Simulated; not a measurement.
## 1T-ZrSSe bilayer (AA) in a perpendicular field

What dipole does a perpendicular field induce in the 1T-ZrSSe bilayer (AA), and does the gap follow? A positive field points along +c.

Calculated with an electronic-structure code; plane-wave DFT, PBEsol-D3(BJ), built-in PAW, in the first sound run; inputs show where later runs differ.

## (1) Set-up

The cell holds 6 atoms: 2 Se, 2 Zr and 2 S. Cell: a = 3.740 Å, b = 3.740 Å, c = 50.355 Å, α = 90.0°, β = 90.0°, γ = 120.0°. Regions: layer 1: 1T-ZrSSe, 3 atoms (1 Se, 1 Zr and 1 S); layer 2: 1T-ZrSSe, 3 atoms (1 Se, 1 Zr and 1 S). Vacuum lies along c.

## (2) Relaxation

The starting cell is a guess, so the in-plane lattice and the atoms are relaxed first, with the slab cut off from its images along the normal.

File input.yaml:

```yaml
crystal:
  lattice:
    - [3.74, 0.0, 0.0]
    - [-1.87, 3.2389350102, 0.0]
    - [0.0, 0.0, 50.3545155593]
  atoms:
    - { symbol: Se, position: [0.6666666667, 0.3333333333, 0.4041345602] }
    - { symbol: Zr, position: [0.0, 0.0, 0.4393782857] }
    - { symbol: S, position: [0.3333333333, 0.6666666667, 0.469714732] }
    - { symbol: Se, position: [0.6666666667, 0.3333333333, 0.530285268] }
    - { symbol: Zr, position: [0.0, 0.0, 0.5655289935] }
    - { symbol: S, position: [0.3333333333, 0.6666666667, 0.5958654398] }
  periodic: [true, true, false]
kpoints:
  mp_grid: { grid: [12, 12, 1] }
hamiltonian:
  xc: pbesol
  dispersion: d3bj
scf:
  occupations: { method: fermi_dirac, width: 0.05 }
  convergence: { dr2_threshold: 1.0e-09 }
relax:
  f_tol: 0.004
  max_steps: 90
  cell: {}
output:
  write_potential: true
  write_density: true
  volumetric_format: npy
```

On the command line:

```console
> dft run input.yaml --threads 4 --pin off --max-ram 6144MiB --backend cpu --events-out ev --progress --plain --runs-dir out
```

Numbers of over 12 decimals in the logs are rounded to 6 here.

The log of the run:

```text
Warning: relax.cell: scf.convergence.dr2_threshold = 1e-9 eV is looser than the 1.55319706994e-10 eV advised for a relaxation that steers and ends on the stress (1e-10 eV for each atom of the cell: 6, times the square of relax.cell.stress_2d_tol = 0.05 N/m over 19.7 Å (the atoms' height at the walk's start and 5 Å past either face), 2.544e-2 GPa, over a crystal's default 0.05). What an SCF threshold leaves in a stress goes as its square root, and in the free energy as the threshold itself, and one threshold admits the most on a small cell: [figures from the program's tests cut] Set scf.convergence.dr2_threshold to 1.55319706994e-10 eV or tighter. [rest of the remark cut]
Engine: dft, x86_64-unknown-linux-gnu
Pseudopotentials: kind: paw
Pseudopotential: Se, paw, valence charge 16, recommended cutoff 420 eV (normal), Se.paw
Pseudopotential: Zr, paw, valence charge 12, recommended cutoff 420 eV (normal), Zr.paw
Pseudopotential: S, paw, valence charge 6, recommended cutoff 420 eV (normal), S.paw
Functional definition: PBEsol
  exchange = pbesol_x
  correlation = pbesol_c
Crystal: 6 atoms, lattice volume = 609.975 Å³
Basis set: ecut = 420 eV, 11965 PW (Γ), exchange–correlation on 50×50×720 points (8 copies of the dense FFT grid, shifted against one another)
Bands: 41, of which v1, the nominal top of the filled ones, is band 34 counted from 1 (33 counted from 0)
Symmetry: 6 space group operations
Space group: P3m1 (ITA 156), of the structure as read, at distance tolerance 8.5e-5 Å
k-points: 19 of 144 (time reversal used)
Non-local potential: Se, projectors of the file, l = 0: 2, l = 1: 2, l = 2: 3, l = 3: 1
Non-local potential: Zr, projectors of the file, l = 0: 3, l = 1: 2, l = 2: 2, l = 3: 2
Non-local potential: S, projectors of the file, l = 0: 2, l = 1: 2, l = 2: 2
PAW form: soft (Blöchl's): semilocal exchange-correlation on the pseudo side does not see the compensation charge
PAW frozen core: Se, regenerated for the run's functional, and the local potential with it (the file was generated under x = pbe(κ = 0.804, μ = 0.219515), c = pbe(β = 0.066725))
PAW frozen core: Zr, regenerated for the run's functional, and the local potential with it (the file was generated under x = pbe(κ = 0.804, μ = 0.219515), c = pbe(β = 0.066725))
PAW frozen core: S, regenerated for the run's functional, and the local potential with it (the file was generated under x = pbe(κ = 0.804, μ = 0.219515), c = pbe(β = 0.066725))
PAW one-centre angular grid: Se, 590 points (default); XC on 64 Gauss nodes
PAW one-centre angular grid: Zr, 590 points (default); XC on 64 Gauss nodes
PAW one-centre angular grid: S, 110 points (default); XC on 64 Gauss nodes
Initial density: superposition of atomic densities (neutral atoms: chi_scale 0, normalization atom), corrected by the library's trained network
Initial wavefunctions: pseudopotential atomic-orbital guess
Functional: x = pbesol(κ = 0.804, μ = 0.123457), c = pbesol(β = 0.046)
SCF iter   1: F=—  HF=-20885.214549 eV  |F-HF|=—  |Δ(HF+E_count)|=         —  Δρ=2.43e-3  dr2=1.54e-1  ethr=1.77e-3  ⟨swp⟩=11.9  Hψ=4212  notcnv=0  defer=4
preconditioner: auto → LDOS  [insulator: Δε(μ)=0.137 eV  Ē_g=6.914 eV  σ=0.050 eV  W_gap=0.56  n_scr=30 (ndim 8)  ℏωp=8.5 eV  f_vac=0.737  D(μ)=0.32/eV (n_scr^D=4)  ε∞_Penn≈2.5  β→1.0]
SCF iter   2: F=—  HF=-20885.348172 eV  |F-HF|=—  |Δ(HF+E_count)|=   1.34e-1  Δρ=5.60e-3  dr2=1.09e0  ethr=2.27e-4  ⟨swp⟩=4.2  Hψ=1841  notcnv=0  defer=16  recentre
SCF iter   3: F=—  HF=-20885.198441 eV  |F-HF|=—  |Δ(HF+E_count)|=   1.50e-1  Δρ=9.50e-4  dr2=2.82e-2  ethr=2.27e-4  ⟨swp⟩=4.2  Hψ=1413  notcnv=0  defer=16
SCF iter   4: F=—  HF=-20885.196078 eV  |F-HF|=—  |Δ(HF+E_count)|=   2.36e-3  Δρ=3.08e-4  dr2=2.33e-3  ethr=4.14e-5  ⟨swp⟩=2.1  Hψ=1211  notcnv=0  defer=16
SCF iter   5: F=—  HF=-20885.196212 eV  |F-HF|=—  |Δ(HF+E_count)|=   1.35e-4  Δρ=1.45e-4  dr2=3.67e-4  ethr=3.43e-6  ⟨swp⟩=2.9  Hψ=1156  notcnv=0  defer=16
SCF iter   6: F=—  HF=-20885.196307 eV  |F-HF|=—  |Δ(HF+E_count)|=   9.46e-5  Δρ=6.93e-5  dr2=3.78e-5  ethr=5.40e-7  ⟨swp⟩=2.8  Hψ=1133  notcnv=0  defer=16
SCF iter   7: F=—  HF=-20885.196329 eV  |F-HF|=—  |Δ(HF+E_count)|=   2.26e-5  Δρ=2.26e-5  dr2=5.93e-6  ethr=5.56e-8  ⟨swp⟩=3.2  Hψ=1376  notcnv=0  defer=16
SCF iter   8: F=—  HF=-20885.196381 eV  |F-HF|=—  |Δ(HF+E_count)|=   5.12e-5  Δρ=6.73e-6  dr2=1.28e-6  ethr=8.72e-9  ⟨swp⟩=3.0  Hψ=1299  notcnv=0  defer=16
SCF iter   9: F=—  HF=-20885.196380 eV  |F-HF|=—  |Δ(HF+E_count)|=   1.22e-7  Δρ=4.43e-6  dr2=4.27e-7  ethr=1.88e-9  ⟨swp⟩=3.0  Hψ=1235  notcnv=0  defer=16
SCF iter  10: F=—  HF=-20885.196380 eV  |F-HF|=—  |Δ(HF+E_count)|=   2.82e-8  Δρ=2.05e-6  dr2=1.06e-7  ethr=6.27e-10  ⟨swp⟩=2.3  Hψ=1138  notcnv=0  defer=16
SCF iter  11: F=—  HF=-20885.196380 eV  |F-HF|=—  |Δ(HF+E_count)|=   1.45e-8  Δρ=9.27e-7  dr2=1.53e-8  ethr=1.57e-10  ⟨swp⟩=2.4  Hψ=1032  notcnv=0  defer=16
SCF iter  12: F=—  HF=-20885.196380 eV  |F-HF|=—  |Δ(HF+E_count)|=   1.99e-8  Δρ=2.29e-7  dr2=1.25e-9  ethr=2.25e-11  ⟨swp⟩=3.3  Hψ=1384  notcnv=0  defer=16
SCF iter  13: F=-20885.196380 eV  HF=-20885.196380 eV  |F-HF|=5.28e-10  |Δ(HF+E_count)|=   3.66e-9  Δρ=8.23e-8  dr2=2.19e-10  ethr=1.47e-12  ⟨swp⟩=10.0  Hψ=5147  notcnv=0
SCF 1 converged in 13 iterations: F = -20885.196380 eV  dr2 = 2.19e-10
  greatest PAW one-centre occupation: 1.000 electrons in one spin orbital (limit 2), on the Se atom at site 3 (counted from 0), in its partial waves of l = 2
relax step   1: F+E_penalty+E_count = -20885.19638048 eV  Δ(F+E_penalty+E_count) = +0.000e0 eV  max|allowed force component| = 1.620e0 eV/Å  Δτ_max = 0.0000 Å  P = -10.987 N/m  Ω = 609.975 Å³  fix = [c, alpha, beta]  reactions: c -0.000 N/m  (13 SCF iters, accepted)
Crystal: 6 atoms, lattice volume = 594.817 Å³
Basis set: ecut = 420 eV, 11665 PW (Γ), exchange–correlation on 50×50×720 points (8 copies of the dense FFT grid, shifted against one another)
Initial density: handed on by an earlier stage of this run
Initial wavefunctions: those handed on with the density
iter 1 solved again at ethr=9.40e-4 eV; its pass at ethr=3.10e-3 eV (dr2=6.39e-1 eV) is discarded
SCF iter   1: F=—  HF=-20885.899970 eV  |F-HF|=—  |Δ(HF+E_count)|=         —  Δρ=5.17e-3  dr2=6.46e-1  ethr=9.40e-4  ⟨swp⟩=1.9  Hψ=5424  notcnv=0
preconditioner: auto → Resta (q_TF=auto, 1.901 Å⁻¹)  ε∞=2.4  [insulator: Δε(μ)=0.529 eV  Ē_g=7.331 eV  σ=0.050 eV  W_gap=0.99  n_scr=30 (ndim 8)  ℏωp=8.6 eV  f_vac=0.745  D(μ)=0.01/eV (n_scr^D=0)  ε∞_Penn≈2.4  vacuum switching on, ρ_ref=3.9e-3 e/Å³]
[...]
SCF iter   6: F=—  HF=-20885.880565 eV  |F-HF|=—  |Δ(HF+E_count)|=   1.82e-4  Δρ=9.42e-5  dr2=1.28e-4  ethr=2.18e-6  ⟨swp⟩=2.9  Hψ=1302  notcnv=0  defer=15
SCF iter   7: F=—  HF=-20885.880565 eV  |F-HF|=—  |Δ(HF+E_count)|=   7.28e-7  Δρ=2.64e-5  dr2=8.57e-6  ethr=1.89e-7  ⟨swp⟩=3.1  Hψ=1257  notcnv=0  defer=15
SCF iter   8: F=—  HF=-20885.880545 eV  |F-HF|=—  |Δ(HF+E_count)|=   1.91e-5  Δρ=1.03e-5  dr2=1.53e-6  ethr=1.26e-8  ⟨swp⟩=3.1  Hψ=1378  notcnv=0  defer=15
SCF iter   9: F=—  HF=-20885.880596 eV  |F-HF|=—  |Δ(HF+E_count)|=   5.10e-5  Δρ=3.96e-6  dr2=1.66e-7  ethr=2.25e-9  ⟨swp⟩=3.0  Hψ=1336  notcnv=0  defer=15
SCF iter  10: F=—  HF=-20885.880596 eV  |F-HF|=—  |Δ(HF+E_count)|=   1.51e-8  Δρ=1.39e-6  dr2=3.10e-8  ethr=2.44e-10  ⟨swp⟩=3.1  Hψ=1433  notcnv=0  defer=15
SCF iter  11: F=—  HF=-20885.880596 eV  |F-HF|=—  |Δ(HF+E_count)|=   1.10e-8  Δρ=5.24e-7  dr2=5.36e-9  ethr=4.56e-11  ⟨swp⟩=2.7  Hψ=1264  notcnv=0  defer=15
SCF iter  12: F=—  HF=-20885.880596 eV  |F-HF|=—  |Δ(HF+E_count)|=   2.79e-9  Δρ=1.82e-7  dr2=1.76e-9  ethr=1.47e-12  ⟨swp⟩=11.7  Hψ=5828  notcnv=0
SCF iter  13: F=-20885.880596 eV  HF=-20885.880596 eV  |F-HF|=4.37e-10  |Δ(HF+E_count)|=  8.00e-11  Δρ=5.88e-8  dr2=1.53e-10  ethr=1.47e-12  ⟨swp⟩=9.8  Hψ=4757  notcnv=0
SCF 3 converged in 13 iterations: F = -20885.880596 eV  dr2 = 1.53e-10
relax step   3: F+E_penalty+E_count = -20885.88059642 eV  Δ(F+E_penalty+E_count) = -1.151e-1 eV  max|allowed force component| = 1.322e-1 eV/Å  Δτ_max = 0.1945 Å  P = -0.875 N/m  Ω = 581.359 Å³  energy of the carried Pulay correction = +6.129e-4 eV  fix = [c, alpha, beta]  reactions: c -0.000 N/m  (13 SCF iters, accepted)
[...]
relax step   4: F+E_penalty+E_count = -20885.91769196 eV  Δ(F+E_penalty+E_count) = -3.710e-2 eV  max|allowed force component| = 1.207e-1 eV/Å  Δτ_max = 0.1949 Å  P = +0.101 N/m  Ω = 574.559 Å³  energy of the carried Pulay correction = +7.630e-4 eV  fix = [c, alpha, beta]  reactions: c +0.000 N/m  (11 SCF iters, accepted)
[...]
relax step   5: F+E_penalty+E_count = -20885.91998494 eV  Δ(F+E_penalty+E_count) = -2.293e-3 eV  max|allowed force component| = 7.678e-3 eV/Å  Δτ_max = 0.0319 Å  P = -0.064 N/m  Ω = 577.278 Å³  energy of the carried Pulay correction = +7.028e-4 eV  fix = [c, alpha, beta]  reactions: c -0.000 N/m  (10 SCF iters, accepted)
[...]
relax step   6: F+E_penalty+E_count = -20885.92003244 eV  Δ(F+E_penalty+E_count) = -4.750e-5 eV  max|allowed force component| = 8.429e-4 eV/Å  Δτ_max = 0.0034 Å  P = +0.015 N/m  Ω = 576.782 Å³  energy of the carried Pulay correction = +7.137e-4 eV  fix = [c, alpha, beta]  reactions: c +0.000 N/m  (8 SCF iters, accepted)
Initial wavefunctions: pseudopotential atomic-orbital guess (no wavefunctions were taken with the density)
iter 1 solved again at ethr=7.32e-8 eV; its pass at ethr=3.10e-3 eV (dr2=4.97e-5 eV) is discarded
SCF iter   1: F=—  HF=-20885.919251 eV  |F-HF|=—  |Δ(HF+E_count)|=         —  Δρ=2.05e-5  dr2=2.83e-7  ethr=7.32e-8  ⟨swp⟩=6.1  Hψ=8072  notcnv=0
preconditioner: auto → LDOS  [insulator: Δε(μ)=0.321 eV  Ē_g=7.549 eV  σ=0.050 eV  W_gap=0.91  n_scr=30 (ndim 8)  ℏωp=8.7 eV  f_vac=0.754  D(μ)=0.07/eV (n_scr^D=2)  ε∞_Penn≈2.3  β→1.0]
SCF iter   2: F=—  HF=-20885.919278 eV  |F-HF|=—  |Δ(HF+E_count)|=   2.71e-5  Δρ=3.35e-6  dr2=1.98e-7  ethr=4.16e-10  ⟨swp⟩=4.2  Hψ=2047  notcnv=0
SCF iter   3: F=—  HF=-20885.919278 eV  |F-HF|=—  |Δ(HF+E_count)|=   1.11e-7  Δρ=3.69e-6  dr2=4.11e-7  ethr=2.91e-10  ⟨swp⟩=2.8  Hψ=1543  notcnv=0
SCF iter   4: F=—  HF=-20885.919278 eV  |F-HF|=—  |Δ(HF+E_count)|=   4.99e-8  Δρ=9.33e-7  dr2=6.13e-9  ethr=2.91e-10  ⟨swp⟩=2.6  Hψ=1140  notcnv=0
SCF iter   5: F=—  HF=-20885.919278 eV  |F-HF|=—  |Δ(HF+E_count)|=   2.39e-9  Δρ=3.89e-7  dr2=2.76e-9  ethr=9.02e-12  ⟨swp⟩=3.4  Hψ=1743  notcnv=0
SCF iter   6: F=-20885.919278 eV  HF=-20885.919278 eV  |F-HF|=1.20e-10  |Δ(HF+E_count)|=  1.89e-10  Δρ=1.53e-7  dr2=1.95e-10  ethr=1.47e-12  ⟨swp⟩=12.5  Hψ=6308  notcnv=0
SCF 7 converged in 6 iterations: F = -20885.919278 eV  dr2 = 1.95e-10
relax step   7: F+E_penalty+E_count = -20885.91927780 eV  Δ(F+E_penalty+E_count) = +7.546e-4 eV  max|allowed force component| = 8.483e-4 eV/Å  Δτ_max = 0.0000 Å  P = +0.015 N/m  Ω = 576.782 Å³  fix = [c, alpha, beta]  reactions: c +0.000 N/m  stress off target by 1.47e-2 N/m on what of the cell is left free  SCF on the basis re-selected at this cell (its energy is not comparable with the rows above)  (6 SCF iters)
basis re-selected at this cell: Δ(F+E_penalty+E_count) = +7.546e-4 eV, ΔP = -0.000 N/m vs the last step (what re-selecting the basis moved, of the pressure what is left beyond the Pulay correction that the steps carried, after the strain that the cell walked since its last selection, with what the two solves' SCF thresholds leave and, on support functions, any second-order correction that the steps lacked; it is no m [...]
SCF converged after 6 iterations
Free energy (F): -20885.919278 eV
Harris-Foulkes:  -20885.919278 eV  (|F-HF|=1.20e-10)
Internal energy: -20885.918398 eV  (E = F + TS)
E sigma→0 (E₀):  -20885.918838 eV
Entropy (-TS):   -0.000880 eV (-0.147 meV/atom)
Fermi energy:    -5.521338 eV
--- Per-component energies (eV) ---
  E_band       = -2008.605987
  E_kinetic    = 1120.846851
  E_local      = -335338.590720  (includes V_loc(G=0)·N_el)
  E_nonlocal   = -969.231294
  E_hartree    = 166834.280650
  E_xc         = -722.980661
  E_vxc        = -755.569199  (∫ρ·V_xc dr)
  E_paw        = -10702.368758  (= ΣΔE_a)
  E_vpaw       = 265.380007  (= ΣTr[D̂ρ^β])
  E_aug_tail   = -0.001138  (compensation charges beyond the density's cutoff)
  E_ewald      = 158891.422338
  E_disp       = -1.767906  (pairwise vdW)
  E_core_change = 2.472240  (= ΣΔE_core)
  E_smearing   = -0.000880  (= −TS)
  E_closure    = 0.000000  (closes the sum)
  Σ components = -20885.919278   (vs F -20885.919278, Δ=0.00e0)
--- Forces (eV/Å), atoms counted from 1 ---
  atom   1  Se     0.00000000    -0.00000000    -0.00026756
  atom   2  Zr     0.00000000     0.00000000     0.00060510
  atom   3  S      0.00000000     0.00000000     0.00052130
  atom   4  Se     0.00000000    -0.00000000    -0.00074058
  atom   5  Zr     0.00000000     0.00000000    -0.00084872
  atom   6  S      0.00000000     0.00000000     0.00072795
  max |Σ_I F_I| component: 2.52e-6 eV/Å
--- 2D stress c σ (N/m, compression-positive) ---
        0.014706       0.000000       0.000000
        0.000000       0.014706      -0.000000
        0.000000      -0.000000       0.000000
  P = ½ c Tr σ = 0.0147 N/m
--- Band table (eV; the first three rows and the last of 19) ---
  k-point 0: bands = [... 30 lower, -5.8195, -5.8195, -5.6561, -5.6561, -4.5390, -4.5390, -4.5050, -4.5050, ... 3 higher]
  k-point 1: bands = [... 30 lower, -6.2972, -6.1424, -6.0901, -5.9115, -4.4723, -4.4312, -4.2401, -4.2011, ... 3 higher]
  k-point 2: bands = [... 30 lower, -6.8317, -6.5081, -6.3177, -6.2180, -4.5926, -4.5835, -3.7217, -3.6989, ... 3 higher]
  k-point 18: bands = [... 30 lower, -7.9363, -7.9362, -7.8510, -7.6171, -3.6700, -3.6388, -3.3574, -3.2011, ... 3 higher]
  the weakly bound empty levels are not read free of the cell's end (no_gap_told)
--- Relaxed structure (6 steps of the walk, 6 accepted, 1 SCFs on fresh bases) ---
  F+E_penalty+E_count = -20885.91927780 eV   max|allowed force component| = 8.483e-4 eV/Å   (the final SCF, on the basis selected at the relaxed cell)
  cell:  # Å, volume = 576.7817 Å³
    - [3.636815, 0, 0]
    - [-1.818407, 3.149574, 0]
    - [0, 0, 50.3545155593]
  atoms:
    - { symbol: Se, position: [0.666667, 0.333333, 0.412865] }
    - { symbol: Zr, position: [1.0701280487030318e-17, 0, 0.445578] }
    - { symbol: S, position: [0.333333, 0.666667, 0.473621] }
    - { symbol: Se, position: [0.666667, 0.333333, 0.526490] }
    - { symbol: Zr, position: [-1.098248230167781e-17, 0, 0.559166] }
    - { symbol: S, position: [0.333333, 0.666667, 0.587187] }
```

Run time: 59 s. Hardware: 4 threads of Intel Xeon Platinum 8559C (Emerald Rapids), shared host; peak memory 1.2 GiB.

Step by step:

```tsv
step	energy less that of the first step (eV)	largest force component (eV/Å)	volume (Å³)
1	0.0000	1.6196	609.98
2	-0.5691	0.4894	594.82
3	-0.6842	0.1322	581.36
4	-0.7213	0.1207	574.56
5	-0.7236	0.0077	577.28
6	-0.7237	0.0008	576.78
7*	-0.7229	0.0008	576.78
```

Relaxation steps marked * repeat the geometry before them on a plane-wave basis chosen anew for their cell, so energy and pressure can jump there.

The run keeps the 6 symmetry operations that it works with, so distortions that break them were not tested.

```tsv
cell as run	before	after	change
a (Å)	3.740	3.637	-2.8 %
b (Å)	3.740	3.637	-2.8 %
```

The atoms that moved most (Å, along periodic axes as changes of fractional coordinates times the final cell, across vacuum about the mean position):

```tsv
atom	dx	dy	dz	length
Se1	0.000	0.000	0.440	0.440
S6	0.000	0.000	-0.437	0.437
Zr5	0.000	0.000	-0.320	0.320
Zr2	0.000	0.000	0.312	0.312
S3	0.000	0.000	0.197	0.197
Se4	0.000	0.000	-0.191	0.191
```

The relaxed structure:

```xyz
6
Lattice="3.6368 0.0000 0.0000 -1.8184 3.1496 0.0000 0.0000 0.0000 50.3545" Properties=species:S:1:pos:R:3
Se    1.8184    1.0499   20.7896
Zr    0.0000    0.0000   22.4369
S     0.0000    2.0997   23.8489
Se    1.8184    1.0499   26.5111
Zr    0.0000    0.0000   28.1565
S     0.0000    2.0997   29.5675
```

Numbers from this step:

```yaml
energy_at_zero_smearing: -20885.9188 eV
```

The lattice constant a goes from 3.740 to 3.637 Å.

(Part 1 of 4 ends here.)

[Logs are printed without paths, hosts, clocks, repeated set-up lines and the standing remarks that a program may print on its own settings, such as how far it seeks lower states.]

[Hosts, paths, dates, database ids (printed as entryN), source tags and the programs' standing remarks are cut or masked in the printed files.]

[Maps of the electrostatic potential energy from the program leave out the sawtooth potential of an applied field or a dipole correction, so their vacuum need not be flat; planar profiles and work functions include it.]
